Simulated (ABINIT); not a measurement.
Records of electronic-structure calculations. Some values are withheld and marked by numbers in brackets.

### InGeH3 (Pm-3m): zone-centre phonons

It takes space group Pm-3m (No. 221, cubic). The conventional cell has a = 3.840 Å, b = 3.840 Å, c = 3.840 Å, α = 90.00°, β = 90.00°, γ = 90.00°. In has 12 H at 2.72 Å nearest. Nearest to Ge lie 6 H at 1.92 Å. Nearest to H lie 2 Ge at 1.92 Å. Farther neighbours are not listed.

* method: DFT LDA, scalar-relativistic, plane waves, HGH norm-conserving pseudopotentials
* program: ABINIT 10.8.3
* settings of one run: cutoff 35 Ha, 6×6×6 k-mesh, nonlocal form Legendre, fermi-dirac occupations, smearing width 0.01 Ha, q point (0, 0, 0), tolvrs 1.00e-10
* notes: The structure was built from a prototype and need not be the compound’s stable phase. The program’s warnings: Pseudopotential file pspxc: 1, not equal TO input ixc: 7 
. These are harmonic frequencies: anharmonic shifts and widths and the lattice’s thermal expansion are left out. The HGH files keep few electrons and have no core correction, which is cheap but rough for Ge and In. In a metal the frequencies hang on the k mesh and the smearing, most of all near Kohn anomalies.
* space group after relaxation: Pm-3m
* volume per atom: 11.3 Å³
* highest optical zone-centre mode (no LO-TO term): [1]
* lowest optical zone-centre mode: -824.8 cm⁻¹
* imaginary optical modes at the zone centre (no q mesh in this session): yes

Fill in the bracketed values.

[1] highest optical zone-centre mode (no LO-TO term) (InGeH3): 490.4 cm⁻¹. At the LDA level the optical modes of InGeH3 (Pm-3m) at the zone centre run from 825i to 490 cm⁻¹, so the structure is a saddle point, with 3 modes beyond 10i cm⁻¹ there.

Measured cost of this study's runs, whether or not they are used above (ABINIT, LDA, InGeH3, 5 atoms), on shared hosts:

| run | k-mesh | cutoff | hardware | runs | wall time |
| --- | --- | --- | --- | --- | --- |
| single point | 4×4×4 | 35 Ha | 2 MPI ranks of Arm Neoverse V1 | 1 | 7.2 s |
| relax cell and atoms | 4×4×4 | 35 Ha | 2 MPI ranks of Arm Neoverse V1 | 2 | 8.4 to 93 s each |
| relax cell and atoms | 6×6×6 | 43 Ha | 2 MPI ranks of Arm Neoverse V1 | 1 | 62 s |
| single point | 6×6×6 | 35 Ha | 2 MPI ranks of Arm Neoverse V1 | 1 | 14 s |
| zone-centre linear response | 6×6×6 | 35 Ha | 2 MPI ranks of Arm Neoverse V1 | 1 | 90 s |
| zone-centre analysis | 6×6×6 | 35 Ha | 1 thread of Arm Neoverse V1 | 1 | 0.51 s |

Each time is that of one step. Some steps read the files of earlier runs, which need not all be listed here.

[Hosts, paths, dates, database ids (printed as entryN), source tags and the programs' standing remarks are cut or masked in the printed files.]
